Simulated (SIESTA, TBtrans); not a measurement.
# 7 layers of MgO(001) between Fe (100) leads (relaxed at zero bias, lead layers held): electron transport, part 2 of 5

A study of how the conductance of 7 layers of MgO(001) between Fe (100) leads (relaxed at zero bias, lead layers held) changes with the level of theory. The current runs along the third cell vector; the first and last atoms are layers of the leads.

SIESTA 5.4.2 and TBtrans 5.4.2; PBE, numerical atomic orbitals (DZP), PseudoDojo norm-conserving files converted to PSML; other levels are named step by step (the session's first sound run).

So far. Step 2 (Relaxing the channel): The path lists 7 of the run's 8 geometries; the energy of the last one is missing from the table. From the first geometry to the last the energy changes by -0.149 eV.

### Step 3. The electrode

This step: PBE, numerical atomic orbitals (DZP), PseudoDojo norm-conserving files converted to PSML; periodic bulk run (SIESTA 5.4.2).

System of this step: principal layer of the lead. The cell holds 6 atoms: 6 Fe. Cell: a = 2.866 Å, b = 2.866 Å, c = 8.598 Å, α = 90.0°, β = 90.0°, γ = 90.0°. The structure's axis is c.

The half-infinite leads enter through self-energies, which come from the Hamiltonian of one bulk principal layer. This run also gives the lead's Fermi level, to which the junction is matched.

Contents of ELEC.fdf:

```
SystemLabel ELEC
NumberOfAtoms 6
NumberOfSpecies 3
%block ChemicalSpeciesLabel
  1 26 Fe
  2 8 O
  3 12 Mg
%endblock ChemicalSpeciesLabel
LatticeConstant 1.0 Ang
%block LatticeVectors
  2.866000 0.000000 0.000000
  0.000000 2.866000 0.000000
  0.000000 0.000000 8.598000
%endblock LatticeVectors
AtomicCoordinatesFormat Ang
%block AtomicCoordinatesAndAtomicSpecies
  0.000000 0.000000 0.716500 1
  1.433000 1.433000 2.149500 1
  0.000000 0.000000 3.582500 1
  1.433000 1.433000 5.015500 1
  0.000000 0.000000 6.448500 1
  1.433000 1.433000 7.881500 1
%endblock AtomicCoordinatesAndAtomicSpecies
%block DM.InitSpin
  1 2.60
  2 2.60
  3 2.60
  4 2.60
  5 2.60
  6 2.60
%endblock DM.InitSpin
XC.Functional GGA
XC.Authors PBE
PAO.BasisSize DZP
PAO.EnergyShift 0.01 Ry
PAO.SplitNorm 0.15
Mesh.Cutoff 300 Ry
ElectronicTemperature 300 K
Spin polarized
MaxSCFIterations 200
SCF.MustConverge true
SCF.DM.Tolerance 0.0001
SCF.H.Tolerance 0.001 eV
SCF.Mixer.Method Pulay
SCF.Mixer.Weight 0.05
SCF.Mixer.History 10
WriteMullikenPop 1
%block kgrid.MonkhorstPack
  10 0 0 0.0
  0 10 0 0.0
  0 0 12 0.0
%endblock kgrid.MonkhorstPack
Diag.ParallelOverK true
TS.HS.Save true
TS.DE.Save true
```

Run with:

```bash
$ OMP_NUM_THREADS=1 mpirun -n 4 siesta ELEC.fdf > periodic.lead.out
```

The program printed:

```text
[set-up: chosen lines alone; mixer, timer, moment and ruler lines and repeats of a warning are left out throughout]
                           *  WELCOME TO SIESTA  *
reinit: Reading from file ELEC.fdf
reinit: System Label: ELEC
Semicore shell(s) with  8 electrons included in the valence for Fe
Semicore shell(s) with  8 electrons included in the valence for Mg
%block PAO.Basis                 # Define Basis set
# WARNING: This information might be incomplete!
Fe                    5                    # Species label, number of l-shells
 n=3   0   1                         # n, l, Nzeta
   2.379
   1.000
 n=4   0   2                         # n, l, Nzeta
   6.575      4.796
   1.000      1.000
 n=3   1   1                         # n, l, Nzeta
   2.635
   1.000
 n=4   1   1                         # n, l, Nzeta
   6.575
   1.000
 n=3   2   2                         # n, l, Nzeta
   4.098      2.575
   1.000      1.000
O                     2                    # Species label, number of l-shells
 n=2   0   2                         # n, l, Nzeta
   3.532      2.299
   1.000      1.000
 n=2   1   2 P   1                   # n, l, Nzeta, Polarization, NzetaPol
   4.300      2.782
   1.000      1.000
Mg                    4                    # Species label, number of l-shells
 n=2   0   1                         # n, l, Nzeta
   2.332
   1.000
 n=3   0   2                         # n, l, Nzeta
   7.124      5.248
   1.000      1.000
 n=2   1   1                         # n, l, Nzeta
   2.593
   1.000
 n=3   1   1                         # n, l, Nzeta
   7.124
   1.000
%endblock PAO.Basis
siesta: System type = bulk
initatomlists: Number of atoms, orbitals, and projectors:      6   114   108
redata: Spin configuration                          = collinear
redata: Mesh Cutoff                                 =   300.0000 Ry
redata: Max. number of SCF Iter                     =      200
Total number of electrons:    96.000000
siesta: k-grid: Number of k-points = 660
Attempting to read DM from file... Failed...
InitMesh: MESH = 30 x 30 x 90 = 81000
InitMesh: Mesh cutoff (required, used) =   300.000   302.825 Ry
[...]
iscf     Eharris(eV)        E_KS(eV)     FreeEng(eV)     dDmax    Ef(eV) dHmax(eV)
   scf:    1   -20384.439276   -20439.300187   -20439.312542  0.503140 -2.229971 11.610134
   scf:    2   -20448.750125   -20444.147119   -20444.159631  0.052121 -2.601901  9.963313
   scf:    3   -20460.301363   -20457.671010   -20457.684795  0.238227 -4.824219  0.801368
   scf:    4   -20457.509222   -20457.707218   -20457.721883  0.027337 -4.545935  0.883106
   scf:    5   -20457.963478   -20457.827709   -20457.842442  0.042380 -4.647630  0.318821
   scf:    6   -20457.861638   -20457.850299   -20457.864576  0.012414 -4.702150  0.055237
   scf:    7   -20457.850330   -20457.850341   -20457.864678  0.005754 -4.699679  0.095549
   scf:    8   -20457.852812   -20457.852244   -20457.866356  0.002879 -4.721017  0.009518
   scf:    9   -20457.852235   -20457.852241   -20457.866342  0.000185 -4.721018  0.013151
   scf:   10   -20457.852241   -20457.852241   -20457.866342  0.000000 -4.721015  0.013134
mix: Pulay -- inversion failed, > SVD [rank/size] 5 / 9
   scf:   11   -20457.852247   -20457.852246   -20457.866360  0.000144 -4.719703  0.006306
   scf:   12   -20457.852233   -20457.852241   -20457.866365  0.000126 -4.718636  0.001507
   scf:   13   -20457.852238   -20457.852239   -20457.866365  0.000038 -4.718264  0.000632
SCF Convergence by DM+H criterion
max |DM_out - DM_in|         :     0.0000378338
max |H_out - H_in|      (eV) :     0.0006322958
SCF cycle converged after 13 iterations
[...]
siesta: E_KS(eV) =           -20457.8522
[...]
Max    0.000001    constrained
[...]
siesta: Final energy (eV):
siesta:  Band Struct. =   -3488.540565
siesta:       Kinetic =    9406.275355
siesta:       Hartree =    5103.845672
siesta:         Edftu =       0.000000
siesta:       Eso     =       0.000000
siesta:    Ext. field =       0.000000
siesta:         Exch. =   -2745.998438
siesta:         Corr. =    -157.135039
siesta:     Bulk bias =       0.000000
siesta:   Exch.-corr. =   -2903.133477
siesta:  Ion-electron =  -20188.213640
siesta:       Ion-ion =  -11876.626150
siesta:       Ekinion =       0.000000
siesta: D3 dispersion =       0.000000
siesta:         Total =  -20457.852239
siesta:         Fermi =      -4.718264
[...]
WARNING: BASIS_ENTHALPY and BASIS_HARRIS_ENTHALPY files are deprecated. They will be removed in future releases.
[...]
Mulliken Atomic Populations:
Atom #   charge [q] valence [e]      Sz [e]  Species
     1    -0.000000   16.000000    2.310301  Fe
     2    -0.000001   16.000001    2.310301  Fe
     3    -0.000000   16.000000    2.310301  Fe
     4     0.000000   16.000000    2.310301  Fe
     5     0.000001   15.999999    2.310301  Fe
     6     0.000000   16.000000    2.310301  Fe
-------------------------------------------
 Total    -0.000000               13.861808
[...]
Job completed
Job completed
```

Elapsed: 1.9 min, on 4 MPI ranks of Intel Xeon Platinum 8259CL at 2.50GHz (Skylake/Cascade Lake), shared host; peak memory 0.8 GiB.

Numbers from this step:

| Quantity | Value |
| --- | --- |
| free energy | -20457.8664 eV |
| Fermi energy | -4.718 eV |
| orbitals | 114 |
| largest coupling past the next principal layer | 0 eV |

Mulliken moment by atom:

| atom | Mulliken moment (μB) |
| --- | --- |
| Fe1 | 2.31 |
| Fe2 | 2.31 |
| Fe3 | 2.31 |
| Fe4 | 2.31 |
| Fe5 | 2.31 |
| Fe6 | 2.31 |

SIESTA lists orbital radii in bohr. The longest on the lead's atoms, 6.58 bohr, is 3.48 Å, so two such orbitals overlap up to 6.96 Å; the nearest atoms of layers two apart are 10.23 Å apart. The projectors of the pseudopotentials let the Hamiltonian reach a little farther than the overlap.

The open system couples each principal layer to its neighbours alone. The stored Hamiltonian has no element past the next layer.

(Part 2 of 5 ends here.)

[Logs are printed without paths, hosts, clocks, repeated set-up lines and the standing remarks that a program may print on its own settings, such as how far it seeks lower states.]

[Hosts, paths, dates, database ids (printed as entryN), source tags and the programs' standing remarks are cut or masked in the printed files.]

[The hand estimate by Mott's formula is printed only where it lies within 25 % of the full integral.]
